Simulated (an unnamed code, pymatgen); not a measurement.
## Powder indexing, worked

Radiation: neutrons of λ = 2.52 Å (absorption by In left out). One phase. It contains Sb, In and Sr.

Calculated pattern (pymatgen): kinematic powder neutron diffraction, constant wavelength, bound coherent scattering lengths of natural elements, Lorentz factor 1/(sin² θ cos θ), nuclear scattering alone, no thermal factor. In this Laue class inequivalent planes fall at the same angle; a line is named by one strong member, which may differ between radiations. Listed are all lines between 5° and 90°.

2θ in degrees (relative intensity): 22.131 (5.8), 31.586 (2.7), 38.906 (41), 45.147 (7.3), 56.141 (80), 56.251 (100), 61.191 (5.6), 65.957 (0.8), 70.311 (5.5), 70.504 (16), 74.879 (20), 79.120 (10), 83.529 (47)

**Task.** Index the lines, give the cell and say what the absences tell of the space group.

A cell with hexagonal axes accounts for every line: 1/d² = 4(h² + hk + k²)/(3a²) + l²/c². Least squares over the listed lines gives 4/(3a²) = 0.046657 and 1/c² = 0.023204 Å⁻².

| 2θ (°) | 1/d² obs | hkl | 1/d² calc |
| --- | --- | --- | --- |
| 22.131 | 0.02320 | 001 | 0.02320 |
| 31.586 | 0.04666 | 100 | 0.04666 |
| 38.906 | 0.06986 | 101 | 0.06986 |
| 45.147 | 0.09282 | 002 | 0.09282 |
| 56.141 | 0.13947 | 102 | 0.13947 |
| 56.251 | 0.13997 | 110 | 0.13997 |
| 61.191 | 0.16317 | 111 | 0.16318 |
| 65.957 | 0.18663 | 200 | 0.18663 |
| 70.311 | 0.20883 | 003 | 0.20883 |
| 70.504 | 0.20983 | 021 | 0.20983 |
| 74.879 | 0.23279 | 112 | 0.23279 |
| 79.120 | 0.25549 | 013 | 0.25549 |
| 83.529 | 0.27945 | 022 | 0.27944 |

Cell: a = 5.3458 Å, c = 6.5648 Å; volume 162.5 Å³.

In the true structure no condition holds for general hkl: the lattice is primitive. The space group sets no further condition on zones or rows. Absences alone leave P3, P-3, P312, P321, P3m1, P31m, P-31m, P-3m1, P6, P-6, P6/m, P622, P6mm, P-6m2, P-62m and P6/mmm; intensities must choose among them.

The lines alone don't give the cell's content. In the model, 1 formula unit of SrIn2Sb2 fills the cell, 32.5 Å³ a site, density 5.73 g/cm³.

Structure used (SrIn2Sb2, P-3m1 (no. 164)):

| site | atom | x | y | z |
| --- | --- | --- | --- | --- |
| 2d | Sb | 2/3 | 1/3 | 0.2425 |
| 2d | In | 2/3 | 1/3 | 0.6933 |
| 1a | Sr | 0 | 0 | 0 |

A made-up structure: cell and coordinates come from a PBE relaxation of a made-up starting structure.

What the underlying runs cost (SrIn2Sb2), all on 4 threads of Intel Xeon Platinum 8488C (Sapphire Rapids), shared host:

| program | run | level | atoms | k-mesh | cutoff | wall time |
| --- | --- | --- | --- | --- | --- | --- |
| pymatgen | neutron powder pattern | – | – | – | – | 1.6 s |
| unnamed code | cell relaxation | PBE | 5 | 6×6×3 | 420 eV | 23 s |

[A formula made up here can match a known compound.]
